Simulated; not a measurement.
# λ, α²F and ρ(T) of YbCu4Ni (F-43m)

The plan: relax YbCu4Ni (F-43m), check its phonons, and, if the lattice is stable, compute its Eliashberg function and ρ(T).

Calculated with an electronic-structure code; DFT PBEsol, scalar-relativistic, plane waves, PAW; PAW set soft_1.

Most raw output is cut from this account.

### Step 1. The structure

It takes space group F-43m (No. 216, cubic). Conventional cell: a = 6.895 Å, b = 6.895 Å, c = 6.895 Å, α = 90.00°, β = 90.00°, γ = 90.00°. Yb has 12 Cu at 2.86 Å and 4 Ni at 2.99 Å nearest. Cu has 6 Cu at 2.42 to 2.45 Å and 3 Ni at 2.86 Å and 3 Yb at 2.86 Å nearest. Nearest to Ni lie 12 Cu at 2.86 Å and 4 Yb at 2.99 Å. Farther neighbours are not listed.

As a file:

```cif
data_structure
_symmetry_space_group_name_H-M 'F-43m'
_symmetry_Int_Tables_number 216
_cell_length_a 6.8945
_cell_length_b 6.8945
_cell_length_c 6.8945
_cell_angle_alpha 90.000
_cell_angle_beta 90.000
_cell_angle_gamma 90.000
_cell_volume 327.73
loop_
_atom_site_label
_atom_site_type_symbol
_atom_site_symmetry_multiplicity
_atom_site_Wyckoff_symbol
_atom_site_fract_x
_atom_site_fract_y
_atom_site_fract_z
_atom_site_occupancy
Yb1 Yb 4 a 0.00000 0.00000 0.00000 1
Cu1 Cu 16 e 0.37569 0.12431 0.87569 1
Ni1 Ni 4 c 0.25000 0.25000 0.25000 1
```

### Step 2. Relaxing cell and atoms

The structure is brought to rest under this functional.

input.yaml reads:

```yaml
crystal:
  lattice:
    - [0.0, 3.447271, 3.447271]
    - [3.447271, 0.0, 3.447271]
    - [3.447271, 3.447271, 0.0]
  atoms:
    - { symbol: Yb, position: [0.0, 0.0, 0.0] }
    - { symbol: Cu, position: [0.37569467, 0.37569467, 0.37569467] }
    - { symbol: Cu, position: [0.872916, 0.37569467, 0.37569467] }
    - { symbol: Cu, position: [0.37569467, 0.37569467, 0.872916] }
    - { symbol: Cu, position: [0.37569467, 0.872916, 0.37569467] }
    - { symbol: Ni, position: [0.75, 0.75, 0.75] }
kpoints:
  mp_grid: { grid: [6, 6, 6] }
hamiltonian:
  xc: pbesol
  pseudopotentials: { kind: paw, paw: { folder: soft_1 }, xc_functional: pbe }
scf:
  occupations: { method: gaussian, width: 0.1 }
output:
  forces: true
  stress: true
  eigenvalues: true
relax:
  adjacent_minimum: "off"
  f_tol: 0.005
  max_steps: 80
  cell: { stress_tol: 0.05 }
```

Launch:

```console
$ dft run input.yaml --threads 8 --pin off --max-ram 20480MiB --backend cpu --events-out ev --progress --plain --runs-dir out
```

Run time: 13 s. Hardware: 8 threads of Intel Xeon at 2.70GHz, shared host; peak memory 0.68 GiB.

This run has no spin polarisation, although Ni can carry a moment.

The steps of the relaxation:

```
step  energy less that of the first step (eV)  largest force component (eV/Å)  pressure (GPa)  volume (Å³)
   1                                   0.0000                          0.0622           -1.87        81.93
   2                                  -0.0077                          0.0413           -0.58        81.07
   3                                  -0.0089                          0.0064            0.04        80.68
   4                                  -0.0089                          0.0006            0.00        80.70
  5*                                  -0.0083                          0.0006            0.01        80.70
```

Relaxation steps marked * repeat the geometry before them on a plane-wave basis chosen anew for their cell, so energy and pressure can jump there.

Forces are held to the 24 operations that the run works with; a distortion that breaks them can't arise in this run.

```
conventional cell, symmetrised  before  after  change
                         a (Å)   6.895  6.860  -0.5 %
                         b (Å)   6.895  6.860  -0.5 %
                         c (Å)   6.895  6.860  -0.5 %
              volume (Å³/atom)   13.66  13.45  -1.5 %
```

This step gave:

```yaml
pressure: 0.006274 GPa
volume_per_atom: 13.45 Å³/atom
metallic_on_mesh: yes
gap_on_the_k_mesh: 0 eV
```

The largest force is now 5.8e-4 eV/Å and the largest stress component 0.0063 GPa.

### Step 3. Tight relaxation

Residual forces and stress shift phonon frequencies, so the cell is relaxed again, with tight thresholds and the mesh and smearing of this input.

input.yaml reads:

```yaml
crystal:
  lattice:
    - [0.0, 3.4298485007, 3.4298485007]
    - [3.4298485007, 0.0, 3.4298485007]
    - [3.4298485007, 3.4298485007, 0.0]
  atoms:
    - { symbol: Yb, position: [0.0, 0.0, 0.0] }
    - { symbol: Cu, position: [0.3760387834, 0.3760387834, 0.3760387834] }
    - { symbol: Cu, position: [0.8718836499, 0.3760387834, 0.3760387834] }
    - { symbol: Cu, position: [0.3760387834, 0.3760387834, 0.8718836499] }
    - { symbol: Cu, position: [0.3760387834, 0.8718836499, 0.3760387834] }
    - { symbol: Ni, position: [0.75, 0.75, 0.75] }
kpoints:
  mp_grid: { grid: [8, 8, 8] }
hamiltonian:
  xc: pbesol
  pseudopotentials: { kind: paw, paw: { folder: soft_1 }, xc_functional: pbe }
scf:
  occupations: { method: methfessel_paxton, width: 0.2 }
output:
  forces: true
  stress: true
  eigenvalues: true
relax:
  adjacent_minimum: "off"
  f_tol: 0.001
  max_steps: 60
  cell: { stress_tol: 0.01 }
```

Wall time 15 s (8 threads); peak memory 0.7 GiB; 97 s of CPU time.

Little changed from the start: no atom moved by 0.005 Å and no cell edge by 0.1 %.

This step gave:

- pressure: 0.001543 GPa
- volume per atom: 13.44 Å³/atom

The largest force is now 4.5e-4 eV/Å and the largest stress component 0.0015 GPa, small enough for phonons.

### Step 4. Electron–phonon run: q 2×2×2, k 4×4×4, scattering 8×8×8

The cheapest meshes give a first estimate and the cost of a run.

input.yaml reads:

```yaml
crystal:
  lattice:
    - [0.0, 3.4288850667, 3.4288850667]
    - [3.4288850667, 0.0, 3.4288850667]
    - [3.4288850667, 3.4288850667, 0.0]
  atoms:
    - { symbol: Yb, position: [0.0, 0.0, 0.0] }
    - { symbol: Cu, position: [0.3760128008, 0.3760128008, 0.3760128008] }
    - { symbol: Cu, position: [0.8719615977, 0.3760128008, 0.3760128008] }
    - { symbol: Cu, position: [0.3760128008, 0.3760128008, 0.8719615977] }
    - { symbol: Cu, position: [0.3760128008, 0.8719615977, 0.3760128008] }
    - { symbol: Ni, position: [0.75, 0.75, 0.75] }
kpoints:
  mp_grid: { grid: [4, 4, 4] }
hamiltonian:
  xc: pbesol
  pseudopotentials: { kind: paw, paw: { folder: soft_1 }, xc_functional: pbe }
scf:
  occupations: { method: methfessel_paxton, width: 0.2 }
output:
  eigenvalues: true
phonons:
  method: dfpt
  qmesh: [2, 2, 2]
  temperatures: { t_max: 1000, t_step: 50 }
  qpath:
    path:
      - [[0.0, 0.0, 0.0], [-0.5, -0.5, 0.0], [-0.375, -0.375, 0.25]]
      - [[-0.375, 0.0, 0.375], [0.0, 0.0, 0.0], [0.0, 0.0, 0.5], [-0.5, -0.25, 0.25], [-0.5, -0.5, 0.0]]
    npoints: 10
  electrical_resistivity:
    mesh: [8, 8, 8]
    temperatures: [20.0, 50.0, 80.0, 100.0, 150.0, 200.0, 273.0, 300.0, 400.0, 500.0, 600.0, 800.0]
  superconductivity: { mesh: [8, 8, 8], eliashberg_equations: false }
  electron_occupations: "off"
```

Elapsed: 2.7 min, on 8 threads; peak memory 1.8 GiB; 15 min of CPU time.

This step gave:

- zero point energy: 0.1635 eV/cell
- share of imaginary modes in the plain interpolation between solved wavevectors: 0
- highest frequency, solved or plainly interpolated: 337.3 cm⁻¹
- Debye temperature (second moment): 301 K
- resistivity at 300 K: 27.68 μΩ cm
- coupling constant λ: 0.1142
- density of states at the Fermi level: 2.724 states/eV a spin and cell
- log mean phonon energy ħω_log: 10.81 meV
- transport coupling constant λ_tr: 0.1292, 0.1292, 0.1292 (xx, yy, zz)
- Drude plasma energy: 2.226, 2.226, 2.226 eV (xx, yy, zz)
- resistivity times mean free path: 18.28, 18.28, 18.28 × 10⁻¹⁶ Ω m² (xx, yy, zz)
- second-moment phonon energy ħω₂: 12.94 meV

The Eliashberg function α²F has structure finer than the step of the table below, so its rows give means over 1 meV, whole bins alone (the curve runs from 0.163 to 41.7 meV). Peaks (meV: height): α²F 8.0: 0.0843, 9.3: 0.0913, 10.9: 0.122, 12.9: 0.068, 16.2: 0.0282, 23.0: 0.0294; α²F tr 8.0: 0.107, 9.3: 0.0871, 10.9: 0.161, 12.9: 0.0788, 23.0: 0.0378.

Eliashberg function α²F against phonon energy; means over each step:

```
phonon energy (meV)      α²F   α²F tr
                  1        0        0
                  2   5.6e-5   2.1e-5
                  3   3.8e-4   2.7e-4
                  4  0.00138  0.00110
                  5  0.00404  0.00384
                  6  0.00994   0.0104
                  7   0.0309   0.0352
                  8   0.0688   0.0836
                  9   0.0680   0.0668
                 10   0.0727   0.0783
                 11   0.0805    0.103
                 12   0.0192   0.0240
                 13   0.0557   0.0642
                 14   0.0315   0.0323
                 15   0.0173   0.0209
                 16   0.0204   0.0220
                 17   0.0210   0.0206
                 18   0.0198   0.0209
                 19   0.0180   0.0185
                 20  0.00930  0.00903
                 21   0.0117   0.0138
                 22   0.0203   0.0246
                 23   0.0209   0.0249
                 24  0.00375  0.00414
                 25        0        0
                 26  0.00306  0.00432
                 27   0.0120   0.0174
                 28   0.0134   0.0172
                 29  0.00659  0.00695
                 30  0.00379  0.00364
                 31  0.00578  0.00731
                 32  0.00506  0.00657
                 33  0.00325  0.00421
                 34  0.00104  0.00123
                 35   1.5e-5   2.3e-5
                 36  0.00156  0.00241
                 37  0.00269  0.00444
                 38  0.00281  0.00446
                 39  0.00232  0.00316
                 40  0.00142  0.00169
                 41   7.3e-4   5.6e-4
```

By its own test the run is not converged in the mesh. λ = 0.114 and 27.7 μΩ cm at 300 K. The run's own test puts 630 % between its two finest meshes on the component of the resistivity at 300 K that moves most, so it is not converged. By the run's own test λ moves by 170 % between its two finest scattering meshes.

### Step 5. Coupling and resistivity: q 2×2×2, k 6×6×6, scattering 8×8×8

The next rung changes the k mesh of the density and its response.

input.yaml, as its differences from that of step 4:

```diff
@@ -13,3 +13,3 @@
 kpoints:
-  mp_grid: { grid: [4, 4, 4] }
+  mp_grid: { grid: [6, 6, 6] }
 hamiltonian:
@@ -33,3 +33,2 @@
     temperatures: [20.0, 50.0, 80.0, 100.0, 150.0, 200.0, 273.0, 300.0, 400.0, 500.0, 600.0, 800.0]
-  superconductivity: { mesh: [8, 8, 8], eliashberg_equations: false }
-  electron_occupations: "off"
+  superconductivity: { mesh: [8, 8, 8] }
```

Run time: 6.6 min. Hardware: 8 threads; peak memory 7.1 GiB.

This step gave:

```yaml
zero_point_energy: 0.1648 eV/cell
highest_frequency_solved_or_plainly_interpolated: 336.7 cm⁻¹
debye_temperature_second_moment: 303 K
resistivity_at_300_k: 22.8 μΩ cm
coupling_constant_lambda: 0.1361
density_of_states_at_the_fermi_level: 1.928 states/eV a spin and cell
log_mean_phonon_energy_omega_log: 11.2 meV
transport_coupling_constant_lambda_tr: 0.1449, 0.1449, 0.1449 (xx, yy, zz)
drude_plasma_energy: 2.617, 2.617, 2.617 eV (xx, yy, zz)
resistivity_times_mean_free_path: 17.93, 17.93, 17.93 × 10⁻¹⁶ Ω m² (xx, yy, zz)
second_moment_phonon_energy_omega: 13.28 meV
```

Some points of the scattering mesh along the symmetry lines, up to three branches each (those of largest λ), at most 39 rows; the frequencies are those of the scattering step, which can differ from the solved and plainly interpolated ones; single rows converge slowly. Mode couplings:

```
    q1      q2     q3  branch  ħω (meV)     λ_q  half width (meV)
-0.375  -0.375      0       1      7.37  0.0127           0.00418
-0.375  -0.375      0       2      7.37  0.0127           0.00418
-0.375  -0.375      0       3      10.6  0.0246            0.0168
 -0.25       0   0.25       2      7.93  0.0396            0.0151
 -0.25       0   0.25       3      9.49  0.0235            0.0128
 -0.25       0   0.25       5     11.05   0.043            0.0318
     0       0  0.125       4     10.32   0.017             0.011
     0       0  0.125       5     10.32   0.017             0.011
     0       0  0.125       6      10.6  0.0332            0.0226
 -0.25  -0.125  0.375       1      7.92  0.0173           0.00658
 -0.25  -0.125  0.375       2      8.71  0.0269            0.0123
 -0.25  -0.125  0.375       3      9.47   0.018           0.00975
  -0.5    -0.5      0       1      7.96  0.0184           0.00705
  -0.5    -0.5      0       2      7.96  0.0184           0.00705
  -0.5    -0.5      0       3     11.14  0.0173             0.013
```

By its own test the run is not converged in the mesh. λ = 0.136 and 22.8 μΩ cm at 300 K, against 0.114 and 27.7 in the run with q 2×2×2, k 4×4×4, scattering 8×8×8 (+19.2 % and -17.6 %). The run's own test puts 704 % between its two finest meshes on the component of the resistivity at 300 K that moves most, more than that change; on the next coarser mesh the mean ρ changes by -9.3 % between the two runs, against -17.6 % on the finest. By the run's own test λ moves by 88 % between its two finest scattering meshes.

### Step 6. Electron–phonon run: scattering mesh 16×16×16

The next rung changes the scattering mesh, which samples the Fermi surface.

input.yaml, as its differences from that of step 5:

```diff
@@ -31,4 +31,4 @@
   electrical_resistivity:
-    mesh: [8, 8, 8]
+    mesh: [16, 16, 16]
     temperatures: [20.0, 50.0, 80.0, 100.0, 150.0, 200.0, 273.0, 300.0, 400.0, 500.0, 600.0, 800.0]
-  superconductivity: { mesh: [8, 8, 8] }
+  superconductivity: { mesh: [16, 16, 16] }
```

The job ended after 14 min (8 threads; peak memory 10 GiB; 1.6 h of CPU time).

This step gave:

```yaml
resistivity_at_300_k: 15.27 μΩ cm
coupling_constant_lambda: 0.1518
density_of_states_at_the_fermi_level: 1.942 states/eV a spin and cell
log_mean_phonon_energy_omega_log: 11.23 meV
transport_coupling_constant_lambda_tr: 0.17, 0.17, 0.17 (xx, yy, zz)
drude_plasma_energy: 3.614, 3.614, 3.614 eV (xx, yy, zz)
resistivity_times_mean_free_path: 12.99, 12.99, 12.99 × 10⁻¹⁶ Ω m² (xx, yy, zz)
second_moment_phonon_energy_omega: 13.44 meV
```

By its own test the run is not converged in the mesh. λ = 0.152 and 15.3 μΩ cm at 300 K, against 0.136 and 22.8 in the run with q 2×2×2, k 6×6×6, scattering 8×8×8 (+11.5 % and -33.0 %). The run's own test puts 49 % between its two finest meshes on the component of the resistivity at 300 K that moves most, more than that change. By the run's own test λ moves by 10 % between its two finest scattering meshes.

### Step 7. All levels side by side

Times are for 8 threads of Intel Xeon at 2.70GHz, shared host. Results by setting:

```
no.                                    run  resistivity at 300 K (μΩ cm)  coupling constant λ  log mean phonon energy ħω_log (meV)     time  memory (GiB)
  1     q 2×2×2, k 4×4×4, scattering 8×8×8                         27.68               0.1142                                10.81  2.7 min           1.8
  2     q 2×2×2, k 6×6×6, scattering 8×8×8                          22.8               0.1361                                 11.2  6.6 min           7.1
  3  q 2×2×2, k 6×6×6, scattering 16×16×16                         15.27               0.1518                                11.23   14 min            10
```

[end of part 1 of 2]

[Logs are printed without paths, hosts, clocks, repeated set-up lines and the standing remarks that a program may print on its own settings, such as how far it seeks lower states.]

[Hosts, paths, dates, database ids (printed as entryN), source tags and the programs' standing remarks are cut or masked in the printed files.]
